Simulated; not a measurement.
# Stack of 1T-PtSe2 under 1T-ZnBr2, upper layer turned by 180° in a perpendicular field, part 2 of 2

Wanted: the out-of-plane response of the stack of 1T-PtSe2 under 1T-ZnBr2, upper layer turned by 180°. A positive field points along +c.

Plane-wave DFT, PBE-D3(BJ), built-in PAW.

So far. Step 2 (Relaxing the slab): The lattice constant a goes from 3.532 to 3.726 Å.

## 3. Single point, field 0, start network

A sawtooth potential applies the field, turning back in the middle of the vacuum. With the dipole correction the typed value is the field outside the slab. The induced dipole is small, so the SCF threshold is tight.

The cell differs from the one that the last finished run ended in (c 47.444 → 26.696 Å).

File input.yaml:

```yaml
crystal:
  lattice:
    - [3.7262132822, 0.0, 0.0]
    - [-1.8631066411, 3.2269953623, 0.0]
    - [0.0, 0.0, 26.6956445763]
  atoms:
    - { symbol: Se, position: [0.6666666667, 0.3333333333, 0.3371336464] }
    - { symbol: Pt, position: [0.0, 0.0, 0.3864391306] }
    - { symbol: Se, position: [0.3333333333, 0.6666666667, 0.4353031131] }
    - { symbol: Br, position: [0.6666666667, 0.3333333333, 0.5508076762] }
    - { symbol: Zn, position: [0.3333333333, 0.6666666667, 0.606727629] }
    - { symbol: Br, position: [0.0, 0.0, 0.6628663536] }
kpoints:
  mp_grid: { grid: [18, 18, 1] }
  band_path:
    path: [[0, 0, 0], [0.5, 0, 0], [0.33333333, 0.33333333, 0], [0, 0, 0]]
    npoints: 16
hamiltonian:
  xc: pbe
  dispersion: d3bj
scf:
  occupations: { method: fermi_dirac, width: 0.02585 }
  convergence: { dr2_threshold: 1.0e-10 }
efield:
  axis: 3
  dipole_correction: true
  ramp_position: 0.97
  ramp_width: 0.06
  amplitude: 0
output:
  dos: { projected: true, e_range: [-6, 5] }
  write_potential: true
  write_density: true
  volumetric_format: npy
  elf: true
```

Run with:

```sh
> dft run input.yaml --threads 4 --pin off --max-ram 6144MiB --backend cpu --events-out ev --progress --plain --runs-dir out
```

Numbers of over 12 decimals in the logs are rounded to 6 here.

Output:

```text
[...]
Crystal: 6 atoms, lattice volume = 321.001 Å³
Basis set: ecut = 420 eV, 6305 PW (Γ)
Bands: 46, of which v1, the nominal top of the filled ones, is band 38 counted from 1 (37 counted from 0)
Symmetry: 6 space group operations
[...]
k-points: 37 of 324 (time reversal used)
[...]
SCF iter   1: F=—  HF=-32351.926208 eV  |F-HF|=—  |Δ(HF+E_count)|=         —  Δρ=1.46e-3  dr2=2.43e-2  ethr=1.77e-3  p=-0.021 e·Å  D=-1.19e-2 V/Å  ΔV_dip=0.32 eV  dr2_dipole=8.00e-3  V_vac-E_F(+/−)=5.23/4.91 eV  ⟨swp⟩=12.1  Hψ=8773  notcnv=0  defer=5
efield: sawtooth ramp at fractional position 0.9700 (set: `efield.ramp_position`, or a place that a band, a saddle search or an elastic batch's reference lends), width 0.0600; the density the first Hamiltonian is built on has a dipole p = -0.021 e·Å; the dipole correction subtracts the counter field D = -1.19e-2 V/Å, which shifts the + side's vacuum level by +0.32 eV against the − side's; the planar-averaged density in the ramp window peaks in size at 1.2e-5 e/Å³
[...]
SCF iter   2: F=—  HF=-32351.930066 eV  |F-HF|=—  |Δ(HF+E_count)|=   3.86e-3  Δρ=1.25e-3  dr2=2.45e-2  ethr=3.20e-5  p=0.010 e·Å  D=5.37e-3 V/Å  ΔV_dip=-0.14 eV  dr2_dipole=1.78e-3  V_vac-E_F(+/−)=4.88/5.03 eV  ⟨swp⟩=3.4  Hψ=3553  notcnv=0  defer=105
[...]
SCF iter  14: F=-32351.927272 eV  HF=-32351.927272 eV  |F-HF|=7.28e-12  |Δ(HF+E_count)|=  2.33e-10  Δρ=7.10e-8  dr2=4.85e-11  ethr=1.00e-12  p=0.015 e·Å  D=8.21e-3 V/Å  ΔV_dip=-0.22 eV  dr2_dipole=5.59e-12  V_vac-E_F(+/−)=4.74/4.96 eV  ⟨swp⟩=12.3  Hψ=5665  notcnv=0
SCF 1 converged in 14 iterations: F = -32351.927272 eV  dr2 = 4.85e-11
[...]
NSCF: frozen V_eff on 49 k-points
efield: sawtooth ramp at fractional position 0.9700 (kept from the solve that this one continues, or follows in the run), width 0.0600; the density the first Hamiltonian is built on has a dipole p = 0.015 e·Å; the dipole correction subtracts the counter field D = 8.21e-3 V/Å, which shifts the + side's vacuum level by -0.22 eV against the − side's; the planar-averaged density in the ramp window peaks in size at 8.8e-6 e/Å³
[...]
SCF converged after 14 iterations
Free energy (F): -32351.927272 eV
[...]
Internal energy: -32351.927272 eV  (E = F + TS)
E sigma→0 (E₀):  -32351.927272 eV
Fermi energy:    1.038935 eV
Dipole field:    D = 0.008207 V/Å  (p = 0.014558 e·Å, saw-weighted, corrected)
Work function:   Φ+ = 4.7417 eV   Φ− = 4.9608 eV
Levels:          The Fermi level and band energies are counted from a zero that moves with the ramp; work functions are not
[...]
--- Band table (eV; the first three rows and the last of 37) ---
  k-point 0: bands = [... 34 lower, -0.9031, -0.1696, 0.2753, 0.2753, 2.6247, 3.2576, 3.2576, 4.3899, ... 4 higher]
  k-point 1: bands = [... 34 lower, -1.0216, -0.1111, 0.2721, 0.2789, 2.7375, 3.0245, 3.2039, 4.5534, ... 4 higher]
  k-point 2: bands = [... 34 lower, -1.1911, 0.0152, 0.2712, 0.2715, 2.4664, 3.0442, 3.0748, 4.9422, ... 4 higher]
  k-point 36: bands = [... 34 lower, -1.9123, -1.7674, -0.6844, -0.6649, 2.0343, 2.1397, 3.1638, 5.9459, ... 4 higher]
```

The job ended after 50 s (4 threads of Intel Xeon at 2.50GHz (Skylake/Cascade Lake), shared host; peak memory 1.1 GiB).

In the SCF lines HF is the Harris–Foulkes energy and dr2 the Hartree energy of the density residual, in eV; the loop may stop once dr2 is under the threshold and the program's other checks hold. Hψ counts applications of the Hamiltonian.

Numbers from this step:

```
gap on the k-mesh                  : 1.414 eV
dipole along the normal            : 0.01456 e·Å
gap along the path                 : 1.404 eV
smallest direct gap along the path : 1.516 eV
step between the vacuum levels     : -0.2191 eV
ionisation energy, upper face      : 5.459 eV
electron affinity, upper face      : 4.055 eV
ionisation energy, lower face      : 5.678 eV
gap, the smaller of path and mesh  : 1.404 eV
```

Running mean over a fixed 2.5 Å (it still follows the layers) of the planar mean; the ramp of the sawtooth is left out. The electron's electrostatic potential energy less the Fermi level by z:

| z (Å) | electron's electrostatic potential energy less the Fermi level (eV) |
| --- | --- |
| 3.5 | 4.96 |
| 4.0 | 4.96 |
| 4.5 | 4.96 |
| 5.0 | 4.96 |
| 5.5 | 4.95 |
| 6.0 | 4.92 |
| 6.5 | 4.80 |
| 7.0 | 4.27 |
| 7.5 | 2.92 |
| 8.0 | 1.22 |
| 8.5 | -1.08 |
| 9.0 | -4.23 |
| 9.5 | -7.15 |
| 10.0 | -8.38 |
| 10.5 | -8.48 |
| 11.0 | -7.67 |
| 11.5 | -5.15 |
| 12.0 | -1.95 |
| 12.5 | 0.352 |
| 13.0 | 0.959 |
| 13.5 | -0.286 |
| 14.0 | -2.24 |
| 14.5 | -3.90 |
| 15.0 | -5.80 |
| 15.5 | -6.74 |
| 16.0 | -6.02 |
| 16.5 | -6.15 |
| 17.0 | -6.69 |
| 17.5 | -5.37 |
| 18.0 | -3.46 |
| 18.5 | -1.58 |
| 19.0 | 1.21 |
| 19.5 | 3.67 |
| 20.0 | 4.53 |
| 20.5 | 4.70 |
| 21.0 | 4.73 |
| 21.5 | 4.74 |
| 22.0 | 4.74 |
| 22.5 | 4.74 |
| 23.0 | 4.74 |
| 23.5 | 4.74 |

The density of states has structure finer than the step of the table below, so its rows give means over 0.2 eV, whole bins alone (the curve runs from -6 to 2.68 eV). Peaks (eV: height): -5.83: 12.7, -5.59: 20.2, -4.43: 11.2, -3.96: 15.2, -3.02: 17.0, -2.80: 16.9, -0.76: 17.5.

The density of states by energy, zero at the Fermi level of the run, which the smearing sets inside the gap; means over each step:

energy (eV), density of states (states/eV a cell) and a bar:
```
     -5.8        4.8 #############
     -5.6        9.8 ##########################
     -5.4        7.0 ##################
     -5.2        3.3 #########
     -5.0        4.4 ###########
     -4.8        3.2 ########
     -4.6        4.5 ############
     -4.4        6.6 ##################
     -4.2        6.8 ##################
     -4.0        7.6 ####################
     -3.8        6.6 #################
     -3.6        3.7 ##########
     -3.4        2.4 ######
     -3.2        4.6 ############
     -3.0       11.4 ##############################
     -2.8       10.3 ###########################
     -2.6        7.2 ###################
     -2.4        4.3 ###########
     -2.2        2.9 ########
     -2.0        4.2 ###########
     -1.8        2.3 ######
     -1.6        2.8 #######
     -1.4        2.6 #######
     -1.2        2.8 #######
     -1.0        3.6 #########
     -0.8        5.1 #############
     -0.6        0.0 
     -0.4        0.0 
     -0.2        0.0 
      0.0        0.0 
      0.2        0.0 
      0.4        0.0 
      0.6        0.0 
      0.8        2.1 ######
      1.0        4.1 ###########
      1.2        3.9 ##########
      1.4        4.2 ###########
      1.6        3.4 #########
      1.8        4.1 ###########
      2.0        3.8 ##########
      2.2        3.6 ##########
      2.4        0.4 #
```

Projected DOS per atom over height of the atomic layer and energy from the Fermi level. Layers: Se Pt Se Br Zn Br from below.

Ten even steps from '0' (0.00 states/eV) to '9' (4.08 states/eV), each cell a mean:
```
000000
000131
212010
222000
222000
000000
000000
000000
102000
312000
222000
222000
111101
121606
191405
010202
050404
251202
131202
121101
373202
141000
```
Columns: height of the atomic layer (Å) from 9 to 17.7 (not evenly spaced); rows upwards: energy from the Fermi level (eV) from -5.96 to 2.68.

Electronic bands along the path, in eV, zero at the Fermi level of the run, which the smearing sets inside the gap:

| point | band 35 | band 36 | band 37 | band 38 | band 39 | band 40 | band 41 | band 42 |
| --- | --- | --- | --- | --- | --- | --- | --- | --- |
| Γ | -1.94 | -1.21 | -0.76 | -0.76 | 1.59 | 2.22 | 2.22 | 3.35 |
| halfway | -2.31 | -1.33 | -1.11 | -0.91 | 0.71 | 1.81 | 2.15 | 4.17 |
| M | -2.66 | -2.60 | -2.43 | -2.04 | 1.16 | 1.72 | 1.96 | 3.81 |
| halfway | -2.84 | -2.77 | -1.93 | -1.68 | 1.21 | 1.37 | 1.90 | 4.63 |
| K | -2.95 | -2.81 | -1.72 | -1.70 | 1.00 | 1.10 | 2.12 | 4.91 |
| halfway | -2.65 | -1.62 | -1.40 | -0.75 | 1.03 | 1.14 | 2.31 | 4.75 |
| Γ | -1.94 | -1.21 | -0.76 | -0.76 | 1.59 | 2.22 | 2.22 | 3.35 |

Electrostatic potential energy in the ca plane at fractional y = 0.000, with atoms of Pt and Br within 0.2 Å of it. With pseudopotentials it is smooth inside the atoms' cores, unlike the true potential.

Ten even steps from '0' (-63 eV) to '9' (6 eV), each cell a mean:
```
99999999999960002799999999999999710027999999
99999999999984225899999999999999852369999999
99999999999998778999999999999999988899999999
99999999999899999989999999999999999999999999
99999999998889999888999999889888999999999999
99999999998899999889999999889988999999999999
99999999999998889999999999999999999999999999
99999999999986557899999999999999976689999999
99999999999962003899999999999999830038999999
99999999999850001799999999999999600017999999
```
Columns run along c (16.0 Å, from fractional 0.19 to 0.79 of the cell; values clipped at the 3rd and 97th percentile), rows up along a (3.7 Å). Atoms in or near the plane, at fractional coordinates: Pt at (0.39, 0.00), Br at (0.66, 0.00).

Valence density in the ca plane at fractional y = 0.000, with atoms of Pt and Br within 0.2 Å of it. It is the smooth field of the valence electrons, not physical close to the nuclei.

Values in units of 1e0 e/Å³, 6 rows by 16 columns, each cell a mean:
```
0.0 0.2 3.9 4.8 0.2 0.0 0.0 0.0 0.1 0.6 0.9 0.5 0.0 0.0 0.0 0.0
0.0 0.2 0.6 0.7 0.2 0.0 0.1 0.2 0.1 0.3 0.5 0.1 0.0 0.0 0.0 0.0
0.1 0.3 0.3 0.2 0.3 0.1 0.1 0.4 0.3 0.1 0.1 0.0 0.0 0.0 0.0 0.0
0.1 0.3 0.3 0.3 0.3 0.1 0.1 0.3 0.2 0.2 0.2 0.0 0.0 0.0 0.0 0.0
0.0 0.2 1.2 1.5 0.2 0.0 0.0 0.1 0.1 0.4 0.8 0.2 0.0 0.0 0.0 0.0
0.0 0.2 5.2 6.3 0.2 0.0 0.0 0.0 0.1 0.6 0.7 0.6 0.0 0.0 0.0 0.0
```
Columns run along c (16.0 Å, from fractional 0.28 to 0.88 of the cell), rows up along a (3.7 Å). Atoms in or near the plane, at fractional coordinates: Pt at (0.39, 0.00), Br at (0.66, 0.00).

ELF in the ca plane at fractional y = 0.000, with atoms of Pt and Br within 0.2 Å of it. It is the smooth field of the valence electrons, not physical close to the nuclei.

Ten even steps from '0' (0.00) to '9' (0.84), each cell a mean:
```
00000000000000000001246787532100000000003795
00000000000000000012334565332100001121102699
00000000000000001234543333455420014565311369
00000000000000013567764323567641037888521124
00000000000000124677765213577751038999521111
00000000000000024677765223577751037998521112
00000000000000012356654333466531025776411247
00000000000000000123333454333210002343211489
00000000000000000001235776432100000000002798
00000000000000000001247878642100000000003893
```
Columns run along c (16.0 Å, from fractional 0.06 to 0.66 of the cell), rows up along a (3.7 Å). Atoms in or near the plane, at fractional coordinates: Pt at (0.39, 0.00).

The gap is 1.40 eV, with the valence edge 5.46 eV and the conduction edge 4.05 eV under the upper vacuum level. Spin-orbit coupling, left out in this run, matters for the bands of elements this heavy.

## 4. Single point, field 0.1 V/Å

Edit input.yaml of step 3 so:

```diff
@@ -26,7 +26,6 @@
   dipole_correction: true
-  ramp_position: 0.97
-  ramp_width: 0.06
-  amplitude: 0
+  ramp_position: 0.9588
+  ramp_width: 0.0824
+  amplitude: 0.1
 output:
-  dos: { projected: true, e_range: [-6, 5] }
   write_potential: true
@@ -34,2 +33 @@
   volumetric_format: npy
-  elf: true
```

Output:

```text
[...]
Crystal: 6 atoms, lattice volume = 321.001 Å³
Basis set: ecut = 420 eV, 6305 PW (Γ)
Bands: 46, of which v1, the nominal top of the filled ones, is band 38 counted from 1 (37 counted from 0)
Symmetry: 6 space group operations
[...]
k-points: 37 of 324 (time reversal used)
[...]
k-point 0: bands = [... 34 lower, -0.9704, -0.2265, 0.2088, 0.2088, 2.6740, 3.1911, 3.1911, 4.4357, ... 4 higher]
  k-point 1: bands = [... 34 lower, -1.0865, -0.1717, 0.2080, 0.2125, 2.7811, 2.9641, 3.1375, 4.6001, ... 4 higher]
  k-point 2: bands = [... 34 lower, -1.1415, -0.0542, 0.2048, 0.2135, 2.4039, 3.0084, 3.0905, 4.9935, ... 4 higher]
  k-point 36: bands = [... 34 lower, -1.8746, -1.7395, -0.7471, -0.7336, 1.9693, 2.0757, 3.2072, 5.9274, ... 4 higher]
[key lines of the parts left out:]
SCF converged after 17 iterations
Free energy (F): -32351.931899 eV
Fermi energy:    0.975764 eV
Dipole field:    D = 0.043962 V/Å  (p = 0.077987 e·Å, saw-weighted, corrected)
```

Wall time 56 s (4 threads); peak memory 1 GiB; 3.5 min of CPU time.

The dipole is 0.0780 e·Å, 0.0634 e·Å from its value without field, and the gap 1.399 eV.

## 5. Atoms held, field -0.1 V/Å

Edit input.yaml of step 4 so:

```diff
@@ -28,3 +28,3 @@
   ramp_width: 0.0824
-  amplitude: 0.1
+  amplitude: -0.1
 output:
```

Output:

```text
[...]
Crystal: 6 atoms, lattice volume = 321.001 Å³
Basis set: ecut = 420 eV, 6305 PW (Γ)
Bands: 46, of which v1, the nominal top of the filled ones, is band 38 counted from 1 (37 counted from 0)
Symmetry: 6 space group operations
[...]
k-points: 37 of 324 (time reversal used)
[...]
k-point 0: bands = [... 34 lower, -0.8370, -0.1127, 0.3408, 0.3408, 2.5736, 3.3232, 3.3232, 4.3408, ... 4 higher]
  k-point 1: bands = [... 34 lower, -0.9570, -0.0511, 0.3356, 0.3445, 2.6886, 3.0875, 3.2696, 4.5026, ... 4 higher]
  k-point 2: bands = [... 34 lower, -1.2402, 0.0834, 0.3294, 0.3367, 2.5260, 2.9981, 3.1405, 4.8780, ... 4 higher]
  k-point 36: bands = [... 34 lower, -1.9506, -1.7723, -0.6225, -0.5968, 2.0976, 2.2029, 3.1203, 5.9565, ... 4 higher]
[key lines of the parts left out:]
SCF converged after 15 iterations
Free energy (F): -32351.928985 eV
Fermi energy:    1.101653 eV
Dipole field:    D = -0.027524 V/Å  (p = -0.048827 e·Å, saw-weighted, corrected)
```

It took 58 s on 4 threads; peak memory 1 GiB.

The dipole is -0.0488 e·Å, -0.0634 e·Å from its value without field, and the gap 1.406 eV.

## 6. Response, atoms held

This step: plane-wave DFT, PBE-D3(BJ), built-in PAW; response to a field along the normal, atoms held.

The dipoles give the slope, and the difference of two potentials shows where the field is screened.

This step gave:

```yaml
equivalent_conductor_thickness_p_eps_0ae: 9.542 Å
distance_between_the_outer_atoms: 8.696 Å
```

The dipole of the cell by applied field:

| applied field (V/Å) | dipole of the cell (e·Å) |
| --- | --- |
| -0.1000 | -0.0488 |
| 0.0000 | 0.0146 |
| 0.1000 | 0.0780 |

Local field over the applied field, running mean. From the potentials at -0.1 and 0.1 V/Å; running mean over 2.8 Å. Table of local field over applied field by z:

| z (Å) | local field over applied field |
| --- | --- |
| 5 | 0.993 |
| 6 | 0.950 |
| 7 | 0.770 |
| 8 | 0.459 |
| 9 | 0.162 |
| 10 | 0.0266 |
| 11 | 0.0536 |
| 12 | 0.209 |
| 13 | 0.314 |
| 14 | 0.276 |
| 15 | 0.177 |
| 16 | 0.134 |
| 17 | 0.161 |
| 18 | 0.307 |
| 19 | 0.604 |
| 20 | 0.881 |
| 21 | 0.984 |
| 22 | 0.998 |

Electrons, planar mean, per unit field. Table of induced electron density by z:

z (Å), induced electron density (e/Å³ per V/Å) and a bar from the least value:
```
        5    0.00003 ##############
        6    0.00021 ###############
        7    0.00123 ####################
        8    0.00332 ##############################
        9    0.00105 ###################
       10   -0.00010 ##############
       11   -0.00012 ##############
       12   -0.00145 #######
       13   -0.00093 ##########
       14    0.00222 #########################
       15    0.00024 ###############
       16   -0.00055 ###########
       17    0.00105 ###################
       18   -0.00137 ########
       19   -0.00294 
       20   -0.00051 ############
       21   -0.00005 ##############
       22    0.00000 ##############
```

The smaller of the gaps on the path and on the k-mesh, counted as 0 under 0.03 eV. The gap by applied field:

| applied field (V/Å) | gap (eV) |
| --- | --- |
| -0.1000 | 1.41 |
| 0.0000 | 1.40 |
| 0.1000 | 1.40 |

By hand: between -0.1 and 0.1 V/Å the dipole changes by 0.1268 e·Å, a slope of 0.6341 e·Å²/V. A perfect conductor of thickness t has p = ε₀AEt, so t = 180.95 × 0.6341 / 12.024 = 9.54 Å (e/ε₀ = 180.95 V·Å, A in Å²).

The induced dipole is that of a conductor 9.54 Å thick.

## 7. What came out

```yaml
gap_without_field: 1.40 eV
ionisation_energy_upper_face: 5.46 eV
electron_affinity_upper_face: 4.05 eV
step_between_the_vacuum_levels: -0.219 eV
equivalent_conductor_thickness_atoms_held: 9.54 Å
```

The induced dipole equals that of a perfect conductor 9.54 Å thick, while the outer atoms lie 8.70 Å apart; an out-of-plane ε follows only once a thickness t is chosen, by 1 − 1/ε = 9.54 Å / t. The two faces differ: the vacuum level above lies 0.22 eV lower than the one below. The gap stays within 0.01 eV of 1.40 eV over the fields run, up to 0.1 V/Å in size. Semilocal functionals give gaps that are too small, and excitons are not included. Spin-orbit coupling is left out, which matters for the bands of elements this heavy.

[Logs are printed without paths, hosts, clocks, repeated set-up lines and the standing remarks that a program may print on its own settings, such as how far it seeks lower states.]

[Hosts, paths, dates, database ids (printed as entryN), source tags and the programs' standing remarks are cut or masked in the printed files.]

[Maps of the electrostatic potential energy from the program leave out the sawtooth potential of an applied field or a dipole correction, so their vacuum need not be flat; planar profiles and work functions include it.]

[The density of states shown here was stored with 400 of the rows of the run's finer table, so its peaks can read low, often by over a quarter, or be missed, and its means over a window can be off by a tenth or more.]
